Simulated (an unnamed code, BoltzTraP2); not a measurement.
# Band extrema and thermoelectric coefficients of CaTlH3 (invented, perovskite type)

Wanted: the gap, valleys, effective masses and constant-relaxation-time transport of CaTlH3 (invented, perovskite type).

Calculated with the unnamed code; DFT PBEsol, scalar-relativistic, plane waves, PAW.

Most raw output is cut from this account.

**1. The starting structure**

It takes space group Pm-3m (No. 221, cubic). The conventional cell has a = 4.800 Å, b = 4.800 Å, c = 4.800 Å, α = 90.00°, β = 90.00°, γ = 90.00°. Tl has 12 H at 3.39 Å nearest. Nearest to Ca lie 6 H at 2.40 Å. Nearest to H lie 2 Ca at 2.40 Å. Farther neighbours are not listed.

Coordinates:

```cif
data_structure
_symmetry_space_group_name_H-M 'Pm-3m'
_symmetry_Int_Tables_number 221
_cell_length_a 4.8000
_cell_length_b 4.8000
_cell_length_c 4.8000
_cell_angle_alpha 90.000
_cell_angle_beta 90.000
_cell_angle_gamma 90.000
_cell_volume 110.59
loop_
_atom_site_label
_atom_site_type_symbol
_atom_site_symmetry_multiplicity
_atom_site_Wyckoff_symbol
_atom_site_fract_x
_atom_site_fract_y
_atom_site_fract_z
_atom_site_occupancy
Tl1 Tl 1 a 0.00000 0.00000 0.00000 1
Ca1 Ca 1 b 0.50000 0.50000 0.50000 1
H1 H 3 c 0.50000 0.50000 0.00000 1
```

**2. A first look on a coarse mesh**

A coarse mesh with broad smearing shows cheaply whether there is a gap and how far the cell is from rest. The later settings follow from it.

Contents of input.yaml:

```yaml
crystal:
  lattice:
    - [4.8, 0.0, 0.0]
    - [0.0, 4.8, 0.0]
    - [0.0, 0.0, 4.8]
  atoms:
    - { symbol: Tl, position: [0.0, 0.0, 0.0] }
    - { symbol: Ca, position: [0.5, 0.5, 0.5] }
    - { symbol: H, position: [0.5, 0.5, 0.0] }
    - { symbol: H, position: [0.5, 0.0, 0.5] }
    - { symbol: H, position: [0.0, 0.5, 0.5] }
kpoints:
  mp_grid: { grid: [4, 4, 4] }
hamiltonian:
  xc: pbesol
scf:
  occupations: { method: gaussian, width: 0.1 }
output:
  forces: true
  stress: true
  eigenvalues: true
```

Command:

```sh
> dft run input.yaml --threads 4 --pin off --max-ram 9216MiB --backend cpu --events-out ev --progress --plain --runs-dir out
```

Wall time 0.8 s (4 threads of Intel Xeon Platinum 8375C at 2.90GHz (Ice Lake), shared host); peak memory 0.41 GiB.

A gap read on the k-mesh alone can miss the band edges.

Numbers from this step:

```yaml
free_energy: -13136.0821 eV
pressure: -5.268 GPa
energy_per_atom: -2627.2164 eV
volume_per_atom: 22.12 Å³
vbm_k: 0, 0, -0.5
cbm_k: -0.5, -0.5, -0.5
gap_on_the_ground_state_mesh: 1.302 eV
direct_gap_on_the_ground_state_mesh: 1.821 eV
```

The cell starts stretched (-5.3 GPa), and the mesh shows a gap of 1.30 eV.

**3. Relaxing the structure, k-mesh 6×6×6, smearing width 0.02 eV**

Band edges move by tens of meV for each per cent of volume, so cell and ions are relaxed before anything is read from the bands.

input.yaml, the sections that differ from step 2:

```yaml
kpoints:
  mp_grid: { grid: [6, 6, 6] }
scf:
  occupations: { method: gaussian, width: 0.02 }
relax:
  adjacent_minimum: "off"
  f_tol: 0.005
  max_steps: 80
  cell: { stress_tol: 0.05 }
# crystal, hamiltonian, output: as in step 2
```

Elapsed: 6 s, on 4 threads; peak memory 0.47 GiB.

Relaxation path:

```
step  energy less that of the first step (eV)  largest force component (eV/Å)  pressure (GPa)  volume (Å³)
   1                                   0.0000                          0.0000           -5.28       110.59
   2                                  -0.4478                          0.0000           -3.70        95.19
   3                                  -0.6495                          0.0000           -0.40        81.30
   4                                  -0.6514                          0.0000            0.11        79.88
   5                                  -0.6514                          0.0000            0.00        80.16
  6*                                  -0.6463                          0.0000           -0.05        80.16
   7                                  -0.6464                          0.0000            0.00        80.01
  8*                                  -0.6463                          0.0000            0.00        80.01
```

Relaxation steps marked * repeat the geometry before them on a plane-wave basis chosen anew for their cell, so energy and pressure can jump there.

The run keeps the 48 symmetry operations that it works with, so distortions that break them were not tested.

```
conventional cell, symmetrised  before  after   change
                         a (Å)   4.800  4.309  -10.2 %
                         b (Å)   4.800  4.309  -10.2 %
                         c (Å)   4.800  4.309  -10.2 %
              volume (Å³/atom)   22.12  16.00  -27.7 %
```

The relaxed structure:

```xyz
5
Lattice="4.3090 0.0000 0.0000 0.0000 4.3090 0.0000 0.0000 0.0000 4.3090" Properties=species:S:1:pos:R:3 pbc="T T T"
Tl    0.0000    0.0000    0.0000
Ca    2.1545    2.1545    2.1545
H     2.1545    2.1545    0.0000
H     2.1545    0.0000    2.1545
H     0.0000    2.1545    2.1545
```

Numbers from this step:

```
free energy                         : -13136.7294 eV
pressure                            : -3.68e-4 GPa
energy per atom                     : -2627.3459 eV
volume per atom                     : 16.00 Å³
gap on the ground-state mesh        : 0.1842 eV
direct gap on the ground-state mesh : 1.370 eV
```

The relaxation ends with a pressure of 0.00 GPa.

**4. Relaxing the structure, k-mesh 8×8×8, smearing width 0.01 eV**

This relaxation starts from the cell in which the run before ended, with a plane-wave basis chosen for that cell.

Contents of input.yaml:

```yaml
crystal:
  lattice:
    - [4.3090358713, 0.0, 0.0]
    - [0.0, 4.3090358713, 0.0]
    - [0.0, 0.0, 4.3090358713]
  atoms:
    - { symbol: Tl, position: [0.0, 0.0, 0.0] }
    - { symbol: Ca, position: [0.5, 0.5, 0.5] }
    - { symbol: H, position: [0.5, 0.5, 0.0] }
    - { symbol: H, position: [0.5, 0.0, 0.5] }
    - { symbol: H, position: [0.0, 0.5, 0.5] }
kpoints:
  mp_grid: { grid: [8, 8, 8] }
hamiltonian:
  xc: pbesol
scf:
  occupations: { method: gaussian, width: 0.01 }
output:
  forces: true
  stress: true
  eigenvalues: true
  write_density: true
  write_potential: true
  elf: true
  volumetric_format: npy
relax:
  adjacent_minimum: "off"
  f_tol: 0.005
  max_steps: 80
  cell: { stress_tol: 0.05 }
```

Run time: 2 s. Hardware: 4 threads; peak memory 0.43 GiB.

Little changed from the start: no atom moved by 0.005 Å and no cell edge by 0.1 %.

This step gave:

- free energy: -13136.7298 eV
- pressure: -0.007069 GPa
- energy per atom: -2627.3460 eV
- gap on the ground-state mesh: 0.1847 eV

For the gap on the ground-state mesh, step 3 gave 0.184 eV; this run, with k-mesh 8×8×8 and smearing width 0.01 eV, gives 0.185 eV.

**5. Tighter thresholds**

The runs that follow take small differences, which need a base closer to rest than an ordinary relaxation gives.

Edit input.yaml of step 4 so:

```diff
@@ -21,10 +21,6 @@
   eigenvalues: true
-  write_density: true
-  write_potential: true
-  elf: true
-  volumetric_format: npy
 relax:
   adjacent_minimum: "off"
-  f_tol: 0.005
-  max_steps: 80
-  cell: { stress_tol: 0.05 }
+  f_tol: 0.001
+  max_steps: 60
+  cell: { stress_tol: 0.01 }
```

Run time: 1.8 s. Hardware: 4 threads; peak memory 0.45 GiB; 5.4 s of CPU time.

Little changed from the start: no atom moved by 0.005 Å and no cell edge by 0.1 %.

**6. Band mesh and path**

A mesh of 12×12×12 points at fixed density shows where the extrema lie and feeds the interpolation.

input.yaml, the sections that differ from step 5:

```yaml
kpoints:
  mp_grid: { grid: [8, 8, 8] }
  band_path:
    path:
      - [[0.0, 0.0, 0.0], [0.0, 0.5, 0.0], [0.5, 0.5, 0.0], [0.0, 0.0, 0.0], [0.5, 0.5, 0.5], [0.0, 0.5, 0.0]]
      - [[0.5, 0.5, 0.5], [0.5, 0.5, 0.0]]
    npoints: 8
scf:
  occupations: { method: gaussian, width: 0.01 }
  n_extra_bands: 11
output:
  eigenvalues: true
  boltztrap: { nscf_kmesh: [12, 12, 12] }
checkpoint:
  read: start.run
  write: ck
  compress: false
  write_wavefunctions: false
  write_every: 100000
# crystal, hamiltonian: as in step 5
# relax: removed
```

It took 2.5 s on 4 threads; peak memory 0.43 GiB; 8.2 s of CPU time.

Electronic bands along the path, in eV, zero at the Fermi level of the run; v1 is the highest filled band, c1 the lowest empty one:

```
    point     v4     v3     v2     v1    c1    c2    c3    c4
        Γ  -7.30  -1.82  -1.82  -0.53  2.87  2.87  2.87  5.42
  halfway  -6.82  -2.73  -1.78  -0.70  2.81  2.81  4.00  5.43
        X  -5.94  -4.24  -1.74  -0.09  2.73  2.73  4.61  5.45
  halfway  -5.61  -3.69  -1.73  -1.28  3.05  3.25  3.84  4.86
        M  -5.09  -2.47  -2.45  -2.45  3.62  3.62  4.48  4.48
  halfway  -6.37  -2.52  -2.15  -1.26  3.05  3.15  3.52  4.89
        Γ  -7.30  -1.82  -1.82  -0.53  2.87  2.87  2.87  5.42
  halfway  -5.95  -2.17  -1.89  -1.89  1.99  1.99  4.86  5.12
        R  -4.34  -1.28  -1.28  -1.28  0.09  0.09  0.09  5.12
  halfway  -5.27  -3.17  -1.53  -1.39  1.11  2.25  3.60  5.34
        X  -5.94  -4.24  -1.74  -0.09  2.73  2.73  4.61  5.45
jump to R  -4.34  -1.28  -1.28  -1.28  0.09  0.09  0.09  5.12
  halfway  -4.77  -2.04  -2.04  -1.95  1.56  1.56  1.61  5.30
        M  -5.09  -2.47  -2.45  -2.45  3.62  3.62  4.48  4.48
```

The path shows an indirect gap of 0.18 eV (valence top at X, conduction bottom at R). The least direct gap is 1.37 eV.

**7. Curvature at the band edges**

Central differences along 13 directions give the curvature at each extremum. Two step lengths are used, which the caption names.

input.yaml, the sections that differ from step 6:

```yaml
kpoints:
  mp_grid: { grid: [8, 8, 8] }
output:
  eigenvalues: true
  eigenstates:
    kpoints:
      - [-0.5, -0.5, -0.5]
      - [-0.494513565, -0.5, -0.5]
      - [-0.5, -0.494513565, -0.5]
      - [-0.5, -0.5, -0.494513565]
      - [-0.496120505, -0.496120505, -0.5]
      - [-0.496120505, -0.503879495, -0.5]
      - [-0.496120505, -0.5, -0.496120505]
      - [-0.496120505, -0.5, -0.503879495]
      [... 151 more points cut here ...]
# crystal, hamiltonian, scf, checkpoint: as in step 6
```

Run time: 3 s. Hardware: 4 threads; peak memory 0.45 GiB; 10 s of CPU time.

This step gave:

```
gap                             : 0.1847 eV
least direct gap at the extrema : 1.370 eV
```

Principal masses from central differences at 0.008 and 0.03 1/Å; none where several bands meet, where no mass tensor could be fitted or where the gap at the point is too small for a parabola. Band extrema:

```
      band  point    k1    k2    k3  valleys in the zone  degeneracy  E - E_VBM (eV)  direct gap there (eV)  m1 (m_e)  m2 (m_e)  m3 (m_e)  DOS mass of one valley (m_e)  conductivity mass (m_e)  non-parabolicity (1/eV)
conduction      R  -0.5  -0.5  -0.5                    1           3          0.1847                   1.37         -         -         -                             -                        -                        -
   valence      X     0     0  -0.5                    3           1               0                  2.823     0.311     0.311     0.521                          0.37                     0.36                        -
   valence      Γ     0     0     0                    1           1         -0.4333                  3.391     0.325     0.325     0.325                         0.325                    0.325                        -
```

Cartesian directions of the cell. Directional masses, by row:

```
      band  point  branch from the edge  offset from the edge (eV)  m along 100 (m_e)  m along 010 (m_e)  m along 001 (m_e)  m along 110 (m_e)  m along 101 (m_e)  m along 011 (m_e)  m along 111 (m_e)
conduction      R                     1                          0              0.287              0.287              0.287              0.937              0.937              0.937              0.432
conduction      R                     2                          0              0.208              0.208              0.208              0.208              0.208              0.208              0.432
conduction      R                     3                          0              0.208              0.208              0.208              0.138              0.138              0.138              0.118
   valence      X                     1                          0              0.311              0.311              0.521              0.311               0.39               0.39               0.36
   valence      Γ                     1                          0              0.325              0.325              0.325              0.325              0.325              0.325              0.325
```

The band alignment (eV, zero at the valence-band maximum):

```
              energy (eV)
conduction R         0.18
conduction R         0.18
conduction R         0.18
   valence X         0.00
   valence Γ        -0.43
```

The refined gap is 0.185 eV, within a few meV of the value on the ground-state mesh. Spin–orbit coupling is left out, and with these heavy atoms it can move the edges and change the masses.

(Continued in part 2 of 3.)

[Launcher and loader lines and one remark on files are left out of these logs.]

[Logs are printed without paths, hosts, clocks, repeated set-up lines and the standing remarks that a program may print on its own settings, such as how far it seeks lower states.]

[Hosts, paths, dates, database ids (printed as entryN), source tags and the programs' standing remarks are cut or masked in the printed files.]
